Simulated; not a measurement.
# Pb on Zr(0001), ontop start, 2x2 cell: work function, bands and core levels

Aim: how the adsorbate changes the work function, the valence spectrum and the core levels in Pb on Zr(0001), ontop start, 2x2 cell. Spin–orbit coupling is left out of the bands throughout.

Main program and level: unnamed code; DFT, PBE, plane-wave PAW, default files, scalar-relativistic.

**1. Set-up**

The cell holds 4 atoms: 4 Zr. Its edges and angles: a = 3.230 Å, b = 3.230 Å, c = 22.755 Å, α = 90.0°, β = 90.0°, γ = 60.0°. It derives from Zr. Vacuum lies along c.

**2. The clean face**

The clean face is the reference for what the added atoms change.

The input, input.yaml:

```yaml
crystal:
  lattice:
    - [3.23, 0.0, 0.0]
    - [1.615, 2.7972620542, 0.0]
    - [0.0, 0.0, 22.755]
  atoms:
    - { symbol: Zr, position: [0.0, 0.0, 0.670402109] }
    - { symbol: Zr, position: [0.666666667, 0.666666667, 0.556800703] }
    - { symbol: Zr, position: [0.0, 0.0, 0.443199297] }
    - { symbol: Zr, position: [0.666666667, 0.666666667, 0.329597891] }
kpoints:
  mp_grid: { grid: [18, 18, 1] }
scf:
  occupations: { method: fermi_dirac, width: 0.05 }
  n_extra_bands: 12
hamiltonian:
  xc: pbe
  pseudopotentials: { kind: paw }
output:
  forces: true
  write_potential: true
  volumetric_format: []
  dos:
    projected: true
    de: 0.05
    e_range: [-30, 12]
    method: { smearing: { sigma: 0.1, scheme: gaussian } }
efield:
  axis: 3
  dipole_correction: true
relax:
  f_tol: 0.03
  max_steps: 50
  constraints: [{ sites: [2, 3] }]
```

Launch:

```
$ dft run input.yaml --threads 4 --pin off --max-ram 20480MiB --backend cpu --events-out ev --progress --plain --runs-dir out
```

Numbers of over 12 decimals in the logs are rounded to 6 here.

Output:

```text
scf.n_extra_bands = 12 over 24 filled bands (N_el = 48.0): the run solves 36 bands
Engine: dft, aarch64-unknown-linux-gnu
Pseudopotentials: kind: paw
Pseudopotential: Zr, paw, valence charge 12, recommended cutoff 420 eV (normal), Zr.paw
Functional definition: PBE
  parameter kappa = 0.804
  parameter beta = 0.066725
  exchange = pbe_x(kappa = kappa, mu = beta*pi^2/3)
  correlation = pbe_c(beta = beta)
Crystal: 4 atoms, lattice volume = 205.595 Å³
Basis set: ecut = 420 eV, 4109 PW (Γ), exchange–correlation on 48×48×320 points (8 copies of the dense FFT grid, shifted against one another)
Bands: 36, of which v1, the nominal top of the filled ones, is band 24 counted from 1 (23 counted from 0)
Symmetry: 6 space group operations
k-points: 37 of 324 (time reversal used)
Non-local potential: Zr, projectors of the file, l = 0: 3, l = 1: 2, l = 2: 2, l = 3: 2
PAW form: soft (Blöchl's): semilocal exchange-correlation on the pseudo side does not see the compensation charge
PAW one-centre angular grid: Zr, 590 points (default); XC on 64 Gauss nodes
Initial density: superposition of atomic densities (neutral atoms: chi_scale 0, normalization atom), corrected by the library's trained network
Initial wavefunctions: pseudopotential atomic-orbital guess
Functional: x = pbe(κ = 0.804, μ = 0.219515), c = pbe(β = 0.066725)
SCF iter   1: F=—  HF=-16733.460048 eV  |F-HF|=—  |Δ(HF+E_count)|=         —  Δρ=5.03e-3  dr2=5.61e-1  ethr=1.77e-3  p=0.000 e·Å  D=6.24e-14 V/Å  ΔV_dip=-0.00 eV  dr2_dipole=1.52e-5  V_vac-E_F(+/−)=4.14/4.14 eV  ⟨swp⟩=5.5  Hψ=5623  notcnv=0  defer=12
efield: sawtooth ramp at fractional position 0.9500 (placed from the atoms, in the widest stretch of the axis that holds none; the zero of the levels goes with the place), width 0.1000; the density the first Hamiltonian is built on has a dipole p = 0.000 e·Å; the dipole correction subtracts the counter field D = 6.24e-14 V/Å, which shifts the + side's vacuum level by -0.00 eV against the − side's; the planar-averaged density in the ramp window peaks in size at 7.5e-5 e/Å³
preconditioner: auto → LDOS  [metal: Δε(μ)=0.020 eV  Ē_g=3.546 eV  σ=0.050 eV  W_gap=0.10  n_scr=14 (ndim 8)  ℏωp=10.4 eV  f_vac=0.462  D(μ)=7.38/eV (n_scr^D=72)  β→1.0]
SCF iter   2: F=—  HF=-16733.448032 eV  |F-HF|=—  |Δ(HF+E_count)|=   1.20e-2  Δρ=1.31e-3  dr2=9.06e-3  ethr=1.17e-3  p=0.000 e·Å  D=1.84e-5 V/Å  ΔV_dip=-0.00 eV  dr2_dipole=1.40e-5  V_vac-E_F(+/−)=4.16/4.16 eV  ⟨swp⟩=1.4  Hψ=1648  notcnv=0  defer=34
SCF iter   3: F=—  HF=-16733.448413 eV  |F-HF|=—  |Δ(HF+E_count)|=   3.81e-4  Δρ=4.71e-4  dr2=3.19e-3  ethr=1.89e-5  p=0.000 e·Å  D=2.74e-6 V/Å  ΔV_dip=-0.00 eV  dr2_dipole=2.43e-7  V_vac-E_F(+/−)=4.17/4.17 eV  ⟨swp⟩=2.4  Hψ=1897  notcnv=0  defer=76
SCF iter   4: F=—  HF=-16733.448494 eV  |F-HF|=—  |Δ(HF+E_count)|=   8.05e-5  Δρ=1.88e-4  dr2=2.17e-4  ethr=6.64e-6  p=-0.000 e·Å  D=-2.79e-6 V/Å  ΔV_dip=0.00 eV  dr2_dipole=1.58e-8  V_vac-E_F(+/−)=4.17/4.17 eV  ⟨swp⟩=1.0  Hψ=1254  notcnv=0  defer=76
iter 5 did not close the SCF: its close was put off for the readings that it lacked (scf_convergence_deferred on its scf_iter line)
SCF iter   5: F=-16733.448502 eV  HF=-16733.448500 eV  |F-HF|=1.80e-6  |Δ(HF+E_count)|=   6.88e-6  Δρ=6.21e-5  dr2=1.17e-5  ethr=4.51e-7  p=-0.000 e·Å  D=-1.94e-6 V/Å  ΔV_dip=0.00 eV  dr2_dipole=9.62e-9  V_vac-E_F(+/−)=4.17/4.17 eV  ⟨swp⟩=2.1  Hψ=1652  notcnv=0  defer=76
SCF iter   6: F=-16733.448506 eV  HF=-16733.448506 eV  |F-HF|=3.81e-7  |Δ(HF+E_count)|=   5.38e-6  Δρ=2.08e-5  dr2=1.89e-6  ethr=2.45e-8  p=-0.000 e·Å  D=-9.60e-7 V/Å  ΔV_dip=0.00 eV  dr2_dipole=1.61e-9  V_vac-E_F(+/−)=4.17/4.17 eV  ⟨swp⟩=12.5  Hψ=10850  notcnv=0
WARN: efield: at this solve's end the planar-averaged density reaches 1.23e-5 e/Å³ inside the ramp window [0.9061, 0.0939] (bound 1e-5 e/Å³); the window's nearer edge stands 5.36 Å from this solve's nearest atom along the axis. Its work functions, free energy, forces, stress, dipole, levels and responses can be off, and this figure does not tell by how much. A short vacuum, a low `basis.ecutwfc` or `basis.ecutrho_ratio` and negative occupations (`scf.occupations.method`) can put density there. See the manual's quickstart, § The vacuum guard
SCF 1 converged in 6 iterations: F = -16733.448506 eV  dr2 = 1.89e-6
  greatest PAW one-centre occupation: 0.996 electrons in one spin orbital (limit 2), on the Zr atom at site 3 (counted from 0), in its partial waves of l = 0
relax step   1: F+E_penalty+E_count = -16733.44850620 eV  Δ(F+E_penalty+E_count) = +0.000e0 eV  max|allowed force component| = 6.210e-1 eV/Å  Δτ_max = 0.0000 Å  (6 SCF iters, dr2 threshold 2.25e-5 eV, accepted)
Initial density: handed on by an earlier stage of this run
Initial wavefunctions: those handed on with the density
SCF iter   1: F=—  HF=-16733.588636 eV  |F-HF|=—  |Δ(HF+E_count)|=         —  Δρ=8.11e-3  dr2=1.67e0  ethr=3.10e-3  p=-0.000 e·Å  D=-1.33e-6 V/Å  ΔV_dip=0.00 eV  dr2_dipole=1.89e-1  V_vac-E_F(+/−)=4.16/4.16 eV  ⟨swp⟩=3.8  Hψ=3386  notcnv=0  defer=66
efield: sawtooth ramp at fractional position 0.9500 (handed on by an earlier solve), width 0.1000; the density the first Hamiltonian is built on has a dipole p = -0.000 e·Å; the dipole correction subtracts the counter field D = -1.33e-6 V/Å, which shifts the + side's vacuum level by +0.00 eV against the − side's; the planar-averaged density in the ramp window peaks in size at 1.3e-5 e/Å³
preconditioner: auto → LDOS  [metal: Δε(μ)=0.012 eV  Ē_g=3.621 eV  σ=0.050 eV  W_gap=0.06  n_scr=14 (ndim 8)  ℏωp=10.4 eV  f_vac=0.468  D(μ)=6.92/eV (n_scr^D=58)  β→1.0]
SCF iter   2: F=—  HF=-16733.496097 eV  |F-HF|=—  |Δ(HF+E_count)|=   9.25e-2  Δρ=4.90e-3  dr2=2.39e-1  ethr=3.10e-3  p=0.011 e·Å  D=1.01e-2 V/Å  ΔV_dip=-0.23 eV  dr2_dipole=4.12e-2  V_vac-E_F(+/−)=3.95/4.18 eV  ⟨swp⟩=2.1  Hψ=2208  notcnv=0  defer=74
SCF iter   3: F=—  HF=-16733.477912 eV  |F-HF|=—  |Δ(HF+E_count)|=   1.82e-2  Δρ=1.97e-3  dr2=5.40e-2  ethr=4.98e-4  p=0.005 e·Å  D=4.81e-3 V/Å  ΔV_dip=-0.11 eV  dr2_dipole=9.21e-3  V_vac-E_F(+/−)=4.08/4.19 eV  ⟨swp⟩=2.6  Hψ=2081  notcnv=0  defer=74
SCF iter   4: F=—  HF=-16733.472890 eV  |F-HF|=—  |Δ(HF+E_count)|=   5.02e-3  Δρ=4.36e-4  dr2=5.42e-3  ethr=1.13e-4  p=0.005 e·Å  D=4.41e-3 V/Å  ΔV_dip=-0.10 eV  dr2_dipole=2.12e-3  V_vac-E_F(+/−)=4.09/4.19 eV  ⟨swp⟩=2.3  Hψ=1855  notcnv=0  defer=74
[...]
SCF iter   3: F=—  HF=-16733.493828 eV  |F-HF|=—  |Δ(HF+E_count)|=   3.51e-3  Δρ=7.23e-4  dr2=4.08e-3  ethr=1.16e-4  p=0.001 e·Å  D=1.27e-3 V/Å  ΔV_dip=-0.03 eV  dr2_dipole=1.04e-4  V_vac-E_F(+/−)=4.16/4.19 eV  ⟨swp⟩=2.0  Hψ=1980  notcnv=0  defer=73
SCF iter   4: F=—  HF=-16733.493109 eV  |F-HF|=—  |Δ(HF+E_count)|=   7.20e-4  Δρ=2.02e-4  dr2=1.56e-4  ethr=8.51e-6  p=0.001 e·Å  D=8.64e-4 V/Å  ΔV_dip=-0.02 eV  dr2_dipole=3.19e-5  V_vac-E_F(+/−)=4.17/4.19 eV  ⟨swp⟩=2.1  Hψ=1970  notcnv=0  defer=75
SCF iter   5: F=-16733.493143 eV  HF=-16733.493151 eV  |F-HF|=8.33e-6  |Δ(HF+E_count)|=   4.28e-5  Δρ=6.62e-5  dr2=1.64e-5  ethr=3.68e-8  p=0.001 e·Å  D=6.28e-4 V/Å  ΔV_dip=-0.01 eV  dr2_dipole=1.21e-6  V_vac-E_F(+/−)=4.17/4.18 eV  ⟨swp⟩=14.5  Hψ=11629  notcnv=0
WARN: efield: at this solve's end the planar-averaged density reaches 1.04e-5 e/Å³ inside the ramp window [0.9048, 0.0927] (bound 1e-5 e/Å³); the window's nearer edge stands 5.39 Å from this solve's nearest atom along the axis. Its work functions, free energy, forces, stress, dipole, levels and responses can be off, and this figure does not tell by how much. A short vacuum, a low `basis.ecutwfc` or `basis.ecutrho_ratio` and negative occupations (`scf.occupations.method`) can put density there. See the manual's quickstart, § The vacuum guard
SCF 3 converged in 5 iterations: F = -16733.493143 eV  dr2 = 1.64e-5
relax step   3: F+E_penalty+E_count = -16733.49314300 eV  Δ(F+E_penalty+E_count) = -2.055e-2 eV  max|allowed force component| = 6.888e-2 eV/Å  Δτ_max = 0.0614 Å  (5 SCF iters, dr2 threshold 1.77e-5 eV, accepted)
SCF iter   1: F=—  HF=-16733.494420 eV  |F-HF|=—  |Δ(HF+E_count)|=         —  Δρ=6.57e-4  dr2=1.44e-2  ethr=2.00e-4  p=0.001 e·Å  D=6.28e-4 V/Å  ΔV_dip=-0.01 eV  dr2_dipole=3.05e-3  V_vac-E_F(+/−)=4.17/4.18 eV  ⟨swp⟩=2.2  Hψ=2245  notcnv=0  defer=72
efield: sawtooth ramp at fractional position 0.9488 (handed on by an earlier solve), width 0.1000; the density the first Hamiltonian is built on has a dipole p = 0.001 e·Å; the dipole correction subtracts the counter field D = 6.28e-4 V/Å, which shifts the + side's vacuum level by -0.01 eV against the − side's; the planar-averaged density in the ramp window peaks in size at 1.0e-5 e/Å³
preconditioner: auto → LDOS  [metal: Δε(μ)=0.013 eV  Ē_g=3.573 eV  σ=0.050 eV  W_gap=0.07  n_scr=14 (ndim 8)  ℏωp=10.4 eV  f_vac=0.465  D(μ)=7.40/eV (n_scr^D=72)  β→1.0]
SCF iter   2: F=—  HF=-16733.493860 eV  |F-HF|=—  |Δ(HF+E_count)|=   5.60e-4  Δρ=3.31e-4  dr2=9.55e-4  ethr=3.00e-5  p=0.001 e·Å  D=1.10e-3 V/Å  ΔV_dip=-0.02 eV  dr2_dipole=1.00e-6  V_vac-E_F(+/−)=4.16/4.18 eV  ⟨swp⟩=1.0  Hψ=1628  notcnv=0  defer=72
SCF iter   3: F=—  HF=-16733.493821 eV  |F-HF|=—  |Δ(HF+E_count)|=   3.85e-5  Δρ=1.34e-4  dr2=1.77e-4  ethr=1.99e-6  p=0.001 e·Å  D=8.84e-4 V/Å  ΔV_dip=-0.02 eV  dr2_dipole=2.48e-6  V_vac-E_F(+/−)=4.16/4.18 eV  ⟨swp⟩=2.1  Hψ=1838  notcnv=0  defer=72
SCF iter   4: F=—  HF=-16733.493796 eV  |F-HF|=—  |Δ(HF+E_count)|=   2.53e-5  Δρ=2.85e-5  dr2=8.63e-6  ethr=3.69e-7  p=0.001 e·Å  D=9.43e-4 V/Å  ΔV_dip=-0.02 eV  dr2_dipole=9.18e-7  V_vac-E_F(+/−)=4.16/4.18 eV  ⟨swp⟩=2.2  Hψ=1732  notcnv=0  defer=72
SCF iter   5: F=—  HF=-16733.493673 eV  |F-HF|=—  |Δ(HF+E_count)|=   1.23e-4  Δρ=8.75e-6  dr2=3.06e-7  ethr=1.80e-8  p=0.001 e·Å  D=9.68e-4 V/Å  ΔV_dip=-0.02 eV  dr2_dipole=3.64e-10  V_vac-E_F(+/−)=4.16/4.18 eV  ⟨swp⟩=1.7  Hψ=1507  notcnv=0  defer=72
SCF iter   6: F=-16733.493673 eV  HF=-16733.493673 eV  |F-HF|=4.27e-9  |Δ(HF+E_count)|=   9.12e-8  Δρ=2.43e-6  dr2=2.10e-8  ethr=2.08e-10  p=0.001 e·Å  D=9.75e-4 V/Å  ΔV_dip=-0.02 eV  dr2_dipole=1.36e-9  V_vac-E_F(+/−)=4.16/4.18 eV  ⟨swp⟩=12.7  Hψ=9099  notcnv=0
WARN: efield: at this solve's end the planar-averaged density reaches 1.02e-5 e/Å³ inside the ramp window [0.9048, 0.0927] (bound 1e-5 e/Å³); the window's nearer edge stands 5.39 Å from this solve's nearest atom along the axis. Its work functions, free energy, forces, stress, dipole, levels and responses can be off, and this figure does not tell by how much. A short vacuum, a low `basis.ecutwfc` or `basis.ecutrho_ratio` and negative occupations (`scf.occupations.method`) can put density there. See the manual's quickstart, § The vacuum guard
SCF 4 converged in 6 iterations: F = -16733.493673 eV  dr2 = 2.10e-8
relax step   4: F+E_penalty+E_count = -16733.49367286 eV  Δ(F+E_penalty+E_count) = -5.299e-4 eV  max|allowed force component| = 2.473e-2 eV/Å  Δτ_max = 0.0110 Å  (6 SCF iters, accepted)
NSCF: frozen V_eff on 37 k-points
the band table was solved once a step of the walk had ended and its energy, with any forces and stress, was formed, with the checks that follow a solve (6170 applications of the Hamiltonian). They found nothing against the state; the energy, forces and stress were not computed again (output.eigenvalues in the input reference)
WARN: The output density's exchange-correlation potential varies sharply where the density is thin. Do not read a vacuum level from v_tot or v_xc, or from such a field of the output density. On a cell that repeats whose density bears no net charge and no dipole along the vacuum's axis use v_es (v_loc + v_h of the components); under efield.dipole_correction with no amplitude use v_es + v_field, which holds any externa [...]
SCF converged after 6 iterations
Free energy (F): -16733.493673 eV
Harris-Foulkes:  -16733.493673 eV  (|F-HF|=4.27e-9)
Internal energy: -16733.434026 eV  (E = F + TS)
E sigma→0 (E₀):  -16733.463850 eV
Entropy (-TS):   -0.059646 eV (-14.912 meV/atom)
Fermi energy:    4.185519 eV
Dipole field:    D = 0.001024 V/Å  (p = 0.001163 e·Å, saw-weighted, corrected)
Work function:   Φ+ = 4.1589 eV   Φ− = 4.1823 eV
Levels:          The Fermi level and band energies are counted from a zero that moves with the ramp; work functions are not
Vacuum region:   at the solve's end the planar-averaged density reaches 1.02e-5 e/Å³ inside the ramp window [0.9048, 0.0927] (bound 1e-5 e/Å³)
--- Per-component energies (eV) ---
  E_band       = -857.750133
  E_kinetic    = 1325.804284
  E_local      = -29614.389409  (includes V_loc(G=0)·N_el)
  E_nonlocal   = 323.541958
  E_hartree    = 14094.151592
  E_xc         = -642.804209
  E_vxc        = -758.561521  (∫ρ·V_xc dr)
  E_paw        = -11816.647275  (= ΣΔE_a)
  E_vpaw       = -322.451349  (= ΣTr[D̂ρ^β])
  E_aug_tail   = 0.000098  (compensation charges beyond the density's cutoff)
  E_efield     = 0.000001  (sawtooth field / dipole correction)
  E_vefield    = -0.001700  (∫n·V_field dr)
  E_ewald      = 9596.908934
  E_smearing   = -0.059646  (= −TS)
  E_closure    = -0.000000  (closes the sum)
  Σ components = -16733.493673   (vs F -16733.493673, Δ=0.00e0)
--- Forces (eV/Å), atoms counted from 1 ---
  atom   1  Zr    -0.00000000     0.00000000     0.00304964
  atom   2  Zr     0.00000000    -0.00000000    -0.02472862
  atom   3  Zr     0.00000000     0.00000000    -0.50665578
  atom   4  Zr    -0.00000000    -0.00000000     0.52829751
  max |Σ_I F_I| component: 3.73e-5 eV/Å
--- Band table (eV; the first three rows and the last of 37) ---
  k-point 0: bands = [... 20 lower, 3.9329, 4.2358, 4.7262, 4.8150, 4.9547, 4.9547, 5.0520, 5.0520, ... 8 higher]
  k-point 1: bands = [... 20 lower, 3.8918, 4.2370, 4.6202, 4.6880, 4.9041, 5.0092, 5.0217, 5.1219, ... 8 higher]
  k-point 2: bands = [... 20 lower, 3.7568, 4.1526, 4.3788, 4.4838, 4.6935, 4.8426, 5.1105, 5.2078, ... 8 higher]
  k-point 36: bands = [... 20 lower, 3.1487, 3.3630, 3.4368, 4.2308, 4.2468, 4.2951, 4.3473, 4.4526, ... 8 higher]
--- Relaxed structure (4 steps of the walk, 4 accepted, 0 SCFs on fresh bases) ---
  F+E_penalty+E_count = -16733.49367286 eV   max|allowed force component| = 2.473e-2 eV/Å
  atoms:
    - { symbol: Zr, position: [7.259896715466552e-19, 0, 0.667617] }
    - { symbol: Zr, position: [0.666667, 0.666667, 0.560772] }
    - { symbol: Zr, position: [0.0, 0.0, 0.443199] }
    - { symbol: Zr, position: [0.666667, 0.666667, 0.329598] }
```

The job ended after 15 s (4 threads of Arm Neoverse V2, shared host; peak memory 0.64 GiB; 60 s of CPU time).

Relaxation path:

```
step  energy less that of the first step (eV)  largest force component (eV/Å)
   1                                   0.0000                          0.6210
   2                                  -0.0241                          0.5316
   3                                  -0.0446                          0.0689
   4                                  -0.0452                          0.0247
```

The run keeps the 6 symmetry operations that it works with, so distortions that break them were not tested.

The atoms that moved most (Å):

```
atom     dx     dy      dz  length
 Zr2  0.000  0.000   0.090   0.090
 Zr1  0.000  0.000  -0.063   0.063
```

Numbers from this step:

```yaml
free_energy: -16733.4937 eV
energy_at_zero_smearing: -16733.4638 eV
smearing_term_ts: 0.05965 eV
fermi_energy: 4.186 eV
symmetry_operations: 6
zero_of_energy: Fermi level
share_of_occupied_states_in_no_projected_shell: 0.0069 of the occupied states in the window
dos_at_the_fermi_level: 7.377 states/eV/cell
work_function_upper_face: 4.159 eV
work_function_lower_face: 4.181 eV
```

Simulated valence spectra by photon energy, shown to 13 eV, since a deeper line would dwarf them at some energies; the 100 % can be that line's tail at the edge; this run's widths, added to any smearing of the DOS itself: Gaussian 0.6 eV, Lorentzian 0.1 eV plus 0.03 an eV of depth. Intensity against binding energy, zero at the Fermi level; values in % of the maximum within 13 eV:

```
binding energy (eV)  21.2 eV  100 eV  1486.7 eV  2984.3 eV  5414.7 eV
               -1.0     1.51    1.74       1.86       2.18       2.64
               -0.5     6.95    7.29       7.33       7.70       8.24
                0.0     50.1    51.5       50.5       51.2       52.3
                0.5     85.7    86.9       86.3       87.2       88.6
                1.0     98.5    98.4       98.1       97.8       96.9
                1.5     77.6    78.0       77.6       77.8       78.4
                2.0     73.0    75.6       76.0       80.2       88.9
                2.5     53.2    59.1       58.6       66.4       82.6
                3.0     20.9    27.4       27.1       35.5       52.9
                3.5     5.83    11.0       10.9       17.7       31.5
                4.0     2.23    6.25       6.27       11.6       22.3
                4.5     1.09    3.87       4.01       7.77       15.2
                5.0    0.614    2.32       2.54       4.92       9.50
                5.5    0.406    1.17       1.41       2.50       4.41
                6.0    0.301   0.756       1.01       1.68       2.69
                6.5    0.236   0.650      0.915       1.53       2.42
                7.0    0.191   0.601      0.881       1.49       2.36
                7.5    0.159   0.575      0.871       1.50       2.36
                8.0    0.134   0.564      0.876       1.52       2.41
                8.5    0.114   0.562      0.892       1.57       2.49
                9.0   0.0990   0.567      0.916       1.62       2.59
                9.5   0.0866   0.579      0.948       1.69       2.70
               10.0   0.0764   0.595      0.988       1.77       2.83
               10.5   0.0679   0.617       1.03       1.87       2.99
               11.0   0.0608   0.643       1.09       1.97       3.16
               11.5        -   0.674       1.15       2.09       3.35
               12.0        -   0.710       1.22       2.22       3.57
               12.5        -   0.752       1.29       2.37       3.81
```

The planar mean, electrostatic potential oscillates, so the rows of the table below give means over windows of 1 Å about each position, cut where the curve ends. Its maxima inside the range that stand out by 2 % of the span (Å: eV): 8.8: -0.0689, 11.4: 0.223, 13.9: -1.02. Its minima: 7.5: -18.1, 10.1: -17.9, 12.8: -17.8, 15.2: -18.1.

From the Fermi level. Table of planar mean, electrostatic potential by z; means over each step:

z (Å), planar mean, electrostatic potential (eV) and a bar from the least value:
```
        0        4.2 ##############################
        1        4.2 ##############################
        2        4.2 ##############################
        3        4.2 ##############################
        4        4.1 ##############################
        5        3.9 #############################
        6        1.6 ##########################
        7      -10.9 #######
        8      -10.5 #######
        9       -2.3 ####################
       10      -15.2 
       11       -4.0 #################
       12       -6.2 ##############
       13      -14.0 ##
       14       -2.7 ###################
       15      -14.7 #
       16       -5.7 ###############
       17        2.8 ############################
       18        4.0 ##############################
       19        4.1 ##############################
       20        4.2 ##############################
       21        4.2 ##############################
       22        4.2 ##############################
```

Recipe: projected DOS times atomic cross section and asymmetry factor (unpolarised light, 45° from the beam), occupied states only, Fermi edge at 77 K, a Lorentzian width of 0.1 eV growing by 0.03 eV per eV of binding energy, and a resolution of 0.6 eV. Each atom is damped by exp[−depth/(λ cos θ)], θ = 45° from the normal, λ from the universal curve. Curves are cut 10 eV under the photon energy, above any shell that the free atom's threshold puts out of reach, or at the lower edge of the window: 11.2 eV at 21.2 eV, 29.1 eV at 100 eV, 29.1 eV at 1486.7 eV, 29.1 eV at 2984.3 eV and 29.1 eV at 5414.7 eV. Matrix elements of the solid and inelastic losses aren't modelled, nor non-dipole terms, which matter above 3 keV.

How the area divides among the shells (%):

```
shell  21.2 eV  100 eV  1486.7 eV  2984.3 eV  5414.7 eV
Zr 5s      0.1     2.1        1.2        1.6        2.2
Zr 4p      0.0    78.3       86.6       91.8       94.0
Zr 4d     99.8    19.6       12.1        6.5        3.7
```

At the Fermi level the DOS is 7.38 states/eV a cell, and on the broadened curves Zr 4d holds 86 % of the total there.

[end of part 1 of 5]

[Logs are printed without paths, hosts, clocks, repeated set-up lines and the standing remarks that a program may print on its own settings, such as how far it seeks lower states.]

[Hosts, paths, dates, database ids (printed as entryN), source tags and the programs' standing remarks are cut or masked in the printed files.]

[Maps of the electrostatic potential energy from the program leave out the sawtooth potential of an applied field or a dipole correction, so their vacuum need not be flat; work functions include it.]
